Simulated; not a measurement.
## Re/1 ML Co on Re(0001), fcc site, 2 substrate layers: parallel and opposed starts

A self-consistent run ends on one state, which hangs on the start. Several orders of Re/1 ML Co on Re(0001), fcc site, 2 substrate layers are therefore started and their energies compared.

Method: PBE; plane-wave spin-polarised DFT, collinear, PAW, self-consistent single point; PAW set soft_1.

In doubt: warnings of the run leave room for a lower electronic state (step 3), so energies may not be the lowest and differences between runs may mislead.

**1. The structure**

The cell holds 4 atoms: 3 Re and 1 Co. Its edges and angles: a = 2.761 Å, b = 2.761 Å, c = 20.414 Å, α = 90.0°, β = 90.0°, γ = 120.0°. pseudomorphic film on a typed substrate lattice, hard-sphere layer spacings, unrelaxed, 14 A of vacuum. Vacuum lies along c.

**2. Start 1: ferro +**

The first start has every moment pointing the same way.

input.yaml reads:

```yaml
crystal:
  lattice:
    - [2.7608, 0.0, 0.0]
    - [-1.3804, 2.390923, 0.0]
    - [0.0, 0.0, 20.413993]
  atoms:
    - { symbol: Re, position: [0.0, 0.0, 0.342902] }
    - { symbol: Re, position: [0.666667, 0.333333, 0.452097] }
    - { symbol: Co, position: [0.333333, 0.666667, 0.554597], spin: 2.0 }
    - { symbol: Re, position: [0.0, 0.0, 0.657098] }
magnetization:
  spin_polarized: true
kpoints:
  mp_grid: { grid: [18, 18, 1] }
hamiltonian:
  xc: pbe
  pseudopotentials: { kind: paw, paw: { folder: soft_1 } }
scf:
  occupations: { method: fermi_dirac, width: 0.1 }
checkpoint:
  write: ground.run
  compress: false
  write_wavefunctions: false
  write_every: 100000
```

The run is started by

```
$ dft run input.yaml --threads 4 --pin off --max-ram 8192MiB --backend cpu --events-out ev --progress --plain --runs-dir out
```

Numbers of over 12 decimals in the logs are rounded to 6 here.

The program printed:

```text
Warning: the atoms were moved onto the symmetric positions of the space group found under crystal.symmetry.tolerance 1.0e-5 (fractional; no operation is sought that the atoms, as they stand in a round, miss by more than twice it, and no atom is moved by as much as it), and the run uses the moved positions. Before a round's move an operation carried an atom to 2.76e-6 Å from where it should land, the largest such dist [...]
Engine: dft, aarch64-unknown-linux-gnu
Pseudopotentials: kind: paw
Pseudopotential: Re, paw, valence charge 15, recommended cutoff 420 eV (normal), soft_1/Re.paw
Pseudopotential: Co, paw, valence charge 17, recommended cutoff 420 eV (normal), soft_1/Co.paw
Functional definition: PBE
  parameter kappa = 0.804
  parameter beta = 0.066725
  exchange = pbe_x(kappa = kappa, mu = beta*pi^2/3)
  correlation = pbe_c(beta = beta)
Crystal: 4 atoms, lattice volume = 134.750 Å³
Basis set: ecut = 420 eV, 2619 PW (Γ)
Bands: 39, of which v1, the nominal top of the filled ones, is band 31 counted from 1 (30 counted from 0)
Symmetry: 6 space group operations
Space group: P3m1 (ITA 156), of the structure as read, at distance tolerance 5.1e-5 Å
Magnetic group: BNS 156.49 (UNI 1279), of the structure as read, at distance tolerance 5.1e-5 Å
k-points: 37 of 324 (time reversal used)
Non-local potential: Re, projectors of the file, l = 0: 3, l = 1: 2, l = 2: 2, l = 3: 1
Non-local potential: Co, projectors of the file, l = 0: 3, l = 1: 2, l = 2: 3, l = 3: 1
PAW form: soft (Blöchl's): semilocal exchange-correlation on the pseudo side does not see the compensation charge
PAW one-centre angular grid: Re, 590 points (default); XC on 64 Gauss nodes
PAW one-centre angular grid: Co, 590 points (default); XC on 64 Gauss nodes
Initial density: superposition of atomic densities (neutral atoms: chi_scale 0, normalization atom)
Starting moments: Σ|m| = 2 μB on 1 of 4 sites
Initial wavefunctions: pseudopotential atomic-orbital guess
Functional: x = pbe(κ = 0.804, μ = 0.219515), c = pbe(β = 0.066725)
SCF iter   1: F=—  HF=-37732.050349 eV  |F-HF|=—  |Δ(HF+E_count)|=         —  Δρ=2.85e-2 (↑2.85e-2 ↓2.24e-2)  dr2=1.10e1  dr2_m=2.20e-1  M=1.527 μB ∫|m|=1.658 μB  β_m=0.30  ethr=3.10e-3  ⟨swp⟩=8.2  Hψ=13201  notcnv=0
Mixer restart at iter 1: flushing history
preconditioner: auto → LDOS  [metal: Δε(μ)=0.001 eV  Ē_g=5.252 eV  σ=0.100 eV  W_gap=0.00  n_scr=14 (ndim 8)  ℏωp=17.5 eV  f_vac=0.493  D(μ)=4.45/eV (n_scr^D=14)]
spin=Collinear: LDOS preconditioning applied to the charge; magnetization (m = ρ↑ − ρ↓) channel mixes plain (no charge-response kernel on spin).
SCF iter   2: F=—  HF=-37731.115183 eV  |F-HF|=—  |Δ(HF+E_count)|=   9.35e-1  Δρ=1.56e-2 (↑1.48e-2 ↓1.56e-2)  dr2=3.70e0  dr2_m=1.00e-1  M=1.528 μB ∫|m|=1.677 μB  β_m=0.44  ethr=3.10e-3  ⟨swp⟩=2.3  Hψ=5006  notcnv=0  defer=1
SCF iter   3: F=—  HF=-37731.186368 eV  |F-HF|=—  |Δ(HF+E_count)|=   7.12e-2  Δρ=1.02e-2 (↑1.02e-2 ↓6.99e-3)  dr2=3.06e-1  dr2_m=6.90e-2  M=1.422 μB ∫|m|=1.597 μB  β_m=0.48  ethr=3.10e-3  ⟨swp⟩=2.4  Hψ=4559  notcnv=0  defer=1
SCF iter   4: F=—  HF=-37731.239914 eV  |F-HF|=—  |Δ(HF+E_count)|=   5.35e-2  Δρ=8.68e-3 (↑4.11e-3 ↓8.68e-3)  dr2=3.97e-2  dr2_m=4.55e-2  M=1.334 μB ∫|m|=1.509 μB  β_m=0.74  ethr=4.94e-4  ⟨swp⟩=2.4  Hψ=5129  notcnv=0  defer=1
SCF iter   5: F=—  HF=-37731.263004 eV  |F-HF|=—  |Δ(HF+E_count)|=   2.31e-2  Δρ=4.45e-3 (↑3.27e-3 ↓4.45e-3)  dr2=1.50e-2  dr2_m=1.79e-2  M=1.280 μB ∫|m|=1.448 μB  β_m=0.87  ethr=6.41e-5  ⟨swp⟩=2.2  Hψ=4639  notcnv=0  defer=1
SCF iter   6: F=—  HF=-37731.270400 eV  |F-HF|=—  |Δ(HF+E_count)|=   7.40e-3  Δρ=1.32e-3 (↑1.15e-3 ↓1.32e-3)  dr2=2.60e-2  dr2_m=1.23e-4  M=1.249 μB ∫|m|=1.405 μB  β_m=0.69  ethr=2.41e-5  ⟨swp⟩=2.9  Hψ=5654  notcnv=0  defer=1
SCF iter   7: F=—  HF=-37731.265020 eV  |F-HF|=—  |Δ(HF+E_count)|=   5.38e-3  Δρ=6.32e-4 (↑6.32e-4 ↓2.10e-4)  dr2=2.36e-4  dr2_m=1.95e-4  M=1.240 μB ∫|m|=1.393 μB  β_m=0.75  ethr=2.41e-5  ⟨swp⟩=2.5  Hψ=4727  notcnv=0  defer=1
SCF iter   8: F=—  HF=-37731.265030 eV  |F-HF|=—  |Δ(HF+E_count)|=   1.04e-5  Δρ=3.23e-4 (↑3.23e-4 ↓9.43e-5)  dr2=1.08e-4  dr2_m=4.37e-5  M=1.231 μB ∫|m|=1.382 μB  β_m=0.86  ethr=3.80e-7  ⟨swp⟩=2.9  Hψ=5322  notcnv=0  defer=1
SCF iter   9: F=—  HF=-37731.265028 eV  |F-HF|=—  |Δ(HF+E_count)|=   2.93e-6  Δρ=1.93e-4 (↑7.99e-5 ↓1.93e-4)  dr2=4.31e-5  dr2_m=2.18e-5  M=1.226 μB ∫|m|=1.374 μB  β_m=0.88  ethr=1.75e-7  ⟨swp⟩=2.1  Hψ=4537  notcnv=0  defer=1
SCF iter  10: F=—  HF=-37731.265036 eV  |F-HF|=—  |Δ(HF+E_count)|=   8.09e-6  Δρ=3.82e-5 (↑3.82e-5 ↓1.93e-5)  dr2=2.30e-6  dr2_m=8.55e-7  M=1.228 μB ∫|m|=1.376 μB  β_m=0.73  ethr=6.94e-8  ⟨swp⟩=2.2  Hψ=4160  notcnv=0  defer=1
SCF iter  11: F=—  HF=-37731.265035 eV  |F-HF|=—  |Δ(HF+E_count)|=   2.57e-7  Δρ=1.26e-5 (↑1.26e-5 ↓5.01e-6)  dr2=2.70e-7  dr2_m=2.31e-8  M=1.229 μB ∫|m|=1.377 μB  β_m=0.66  ethr=3.71e-9  ⟨swp⟩=3.3  Hψ=5805  notcnv=0  defer=1
SCF iter  12: F=—  HF=-37731.265035 eV  |F-HF|=—  |Δ(HF+E_count)|=   6.48e-9  Δρ=1.60e-6 (↑1.60e-6 ↓1.23e-6)  dr2=1.09e-8  dr2_m=1.07e-9  M=1.229 μB ∫|m|=1.377 μB  β_m=0.83  ethr=4.35e-10  ⟨swp⟩=2.4  Hψ=5037  notcnv=0  defer=1
SCF iter  13: F=-37731.265035 eV  HF=-37731.265035 eV  |F-HF|=4.22e-8  |Δ(HF+E_count)|=   9.26e-9  Δρ=3.71e-6 (↑1.73e-6 ↓3.71e-6)  dr2=4.53e-8  dr2_m=1.38e-9  M=1.229 μB ∫|m|=1.377 μB  ethr=1.75e-11  ⟨swp⟩=1.2  Hψ=9739  notcnv=0
SCF 1 converged in 13 iterations: F = -37731.265035 eV  dr2 = 4.53e-8
  greatest PAW one-centre occupation: 1.000 electrons in one spin orbital (limit 2), on the Co atom at site 2 (counted from 0), in its partial waves of l = 1
SCF converged after 13 iterations
Magnetization: 1.2286 μB (31.6143 up, 30.3857 down)
Absolute magnetization: 1.3797 μB (∫|ρ↑−ρ↓|, with the PAW one-centre terms)
Spin contamination: 0.1419 ħ² per cell (⟨S²⟩ above its minimum at these occupations)
Per-site moments (μB) at R_I (Å): [(0.024589, 1.130399), (0.036516, 1.085036), (1.159064, 1.085036), (0.017754, 1.085043)]
Free energy (F): -37731.265035 eV
Harris-Foulkes:  -37731.265035 eV  (|F-HF|=4.22e-8)
Internal energy: -37731.097755 eV  (E = F + TS)
E sigma→0 (E₀):  -37731.181395 eV
Entropy (-TS):   -0.167281 eV (-41.820 meV/atom)
Fermi energy:    6.410224 eV
--- Per-component energies (eV) ---
  E_band       = -1455.223107
  E_kinetic    = 1845.897788
  E_local      = -68862.563139  (includes V_loc(G=0)·N_el)
  E_nonlocal   = 676.644638
  E_hartree    = 33436.190411
  E_xc         = -1154.733569
  E_vxc        = -979.439378  (∫ρ·V_xc dr)
  E_paw        = -27684.813476  (= ΣΔE_a)
  E_vpaw       = -1008.122669  (= ΣTr[D̂ρ^β])
  E_aug_tail   = 0.000143  (compensation charges beyond the density's cutoff)
  E_ewald      = 24012.279450
  E_smearing   = -0.167281  (= −TS)
  E_closure    = 0.000000  (closes the sum)
  Σ components = -37731.265035   (vs F -37731.265035, Δ=0.00e0)
```

Wall time 13 s (4 threads of Arm Neoverse V1, shared host); peak memory 0.56 GiB.

The column dr2 measures how far the density is from self-consistency, as an energy; F and HF (Harris–Foulkes) agree once it is small.

Site moment by atom:

```csv
atom,site moment (μB)
Re1,0.02
Re2,0.04
Co3,1.16
Re4,0.02
```

The run ends ferromagnetic, with moments up to 1.16 μB.

**3. Order 2, typed as antiferro q=(0,1/2,0) +−**

Wavevectors q are in fractions of the reciprocal vectors of the first cell as typed.

Opposed moments come next; the k mesh has the same density, so that energies compare.

This order needs a doubled cell of 8 atoms.

input.yaml, the sections that differ from step 2:

```yaml
crystal:
  lattice:
    - [2.7608, 0.0, 0.0]
    - [-2.7608, 4.781846, 0.0]
    - [0.0, 0.0, 20.413993]
  atoms:
    - { symbol: Re, position: [0.0, 0.0, 0.342902] }
    - { symbol: Re, position: [0.0, 0.5, 0.342902] }
    - { symbol: Re, position: [0.666667, 0.1666665, 0.452097] }
    - { symbol: Re, position: [0.666667, 0.6666665, 0.452097] }
    - { symbol: Co, position: [0.333333, 0.3333335, 0.554597], spin: 2.0 }
    - { symbol: Co, position: [0.333333, 0.8333335, 0.554597], spin: -2.0 }
    - { symbol: Re, position: [0.0, 0.0, 0.657098] }
    - { symbol: Re, position: [0.0, 0.5, 0.657098] }
kpoints:
  mp_grid: { grid: [18, 9, 1] }
# magnetization, hamiltonian, scf, checkpoint: as in step 2
```

The program printed:

```text
[...]
Crystal: 8 atoms, lattice volume = 269.500 Å³
Basis set: ecut = 420 eV, 5255 PW (Γ)
Bands: 77, of which v1, the nominal top of the filled ones, is band 62 counted from 1 (61 counted from 0)
Symmetry: 2 space group operations
[...]
k-points: 50 of 162 (time reversal used)
[...]
Starting moments: Σ|m| = 4 μB on 2 of 8 sites
Starting magnetic order: antiferromagnet; a translation exchanges its spin sublattices: spin-degenerate at every k-point
[...]
SCF iter   1: F=—  HF=-75464.090518 eV  |F-HF|=—  |Δ(HF+E_count)|=         —  Δρ=2.91e-2 (↑2.91e-2 ↓2.91e-2)  dr2=2.17e1  dr2_m=8.92e-1  M=0.000 μB ∫|m|=3.076 μB  β_m=0.30  ethr=3.10e-3  ⟨swp⟩=8.6  Hψ=16920  notcnv=0  defer=6
[...]
SCF iter  15: F=-75462.476078 eV  HF=-75462.476078 eV  |F-HF|=6.87e-9  |Δ(HF+E_count)|=   5.89e-8  Δρ=6.34e-7 (↑6.28e-7 ↓6.34e-7)  dr2=7.52e-9  dr2_m=4.51e-10  M=0.000 μB ∫|m|=2.341 μB  ethr=1.46e-11  ⟨swp⟩=1.1  Hψ=9750  notcnv=0
SCF 1 converged in 15 iterations: F = -75462.476078 eV  dr2 = 7.52e-9
[...]
WARN: an SCF from ferromagnetic starting moments (0.00, 0.00, 0.00, 0.00, -2.00, -2.00, 0.00, 0.00 Bohr magnetons, atom by atom) was not made, by what the run has read of turns of its moments that order reads lower: the deck asks for what bars it, or types moments that do (magnetization.spin_polarized, in the input reference, names some of the keys), or the run goes by scf.lower_state_search: light, the default, which as a rule tries one only behind a close that has lost an order of both signs, or on which an open d or half-filled 4f shell of a PAW file has lost a moment that was set nearer to Hund's than to what is left; [rest of the remark cut]
SCF converged after 15 iterations
Magnetization: 0.0000 μB (62.0000 up, 62.0000 down)
Absolute magnetization: 2.3532 μB (∫|ρ↑−ρ↓|, with the PAW one-centre terms)
[...]
Per-site moments (μB) at R_I (Å): [(0.016764, 1.130399), (-0.016764, 1.130399), (-0.00905509, 1.085036), (0.00905509, 1.085036), (0.984036, 1.085036), (-0.984036, 1.085036), (-0.010283, 1.085043), (0.010283, 1.085043)]
Free energy (F): -75462.476078 eV
[...]
Internal energy: -75462.120541 eV  (E = F + TS)
E sigma→0 (E₀):  -75462.298309 eV
Entropy (-TS):   -0.355537 eV (-44.442 meV/atom)
Fermi energy:    6.403975 eV
[...]
```

Run time: 47 s. Hardware: 4 threads; peak memory 1.5 GiB.

Site moment by atom:

```csv
atom,site moment (μB)
Re1,0.017
Re2,-0.017
Re3,-0.009
Re4,0.009
Co5,0.984
Co6,-0.984
Re7,-0.010
Re8,0.010
```

The run ends antiferromagnetic, with moments up to 0.984 μB, 6.75 meV an atom above the first run in free energy.

**4. Energies of the orders**

Lowest of the starts tried; no proof of the ground state. Ranking, by row:

```csv
typed order,final state,order kept,energy over the lowest (meV an atom),energy (meV a magnetic atom),largest moment (μB),net moment (μB a cell),atoms
ferro +,ferromagnetic,yes,0,0,1.159,1.229,4
"antiferro q=(0,1/2,0) +-",antiferromagnetic,yes,6.749,27,0.984,0,8
```

**5. Results**

```
lowest state found                : ferromagnetic (typed ferro +)
largest site moment in that state : 1.16 μB
net moment a cell in that state   : 1.23 μB
next state                        : antiferromagnetic, 27.0 meV a magnetic atom higher
```

**Reading.** Of the runs that finished, the ferromagnetic state from the start «ferro +» lies lowest, with moments up to 1.16 μB, 27 meV a magnetic atom below the next, an antiferromagnetic state. These are free energies at a smearing of 0.1 eV.

To bear in mind: Only free energies at a smearing of 0.1 eV are compared; with states at the Fermi level the differences shift at zero width. Only the starts of this study were tried, which is no proof of the ground state: further patterns and wavevectors are not in the ranking.

[Logs and program files are shortened in this print: banners, set-up blocks, solver, clock and traceback lines can be left out without a mark of their own.]

[Logs are printed without paths, hosts, clocks, repeated set-up lines and the standing remarks that a program may print on its own settings, such as how far it seeks lower states.]

[Hosts, paths, dates, database ids (printed as entryN), source tags and the programs' standing remarks are cut or masked in the printed files.]

[Where a cell is said to come from a database of computed structures, the database is the Materials Project.]
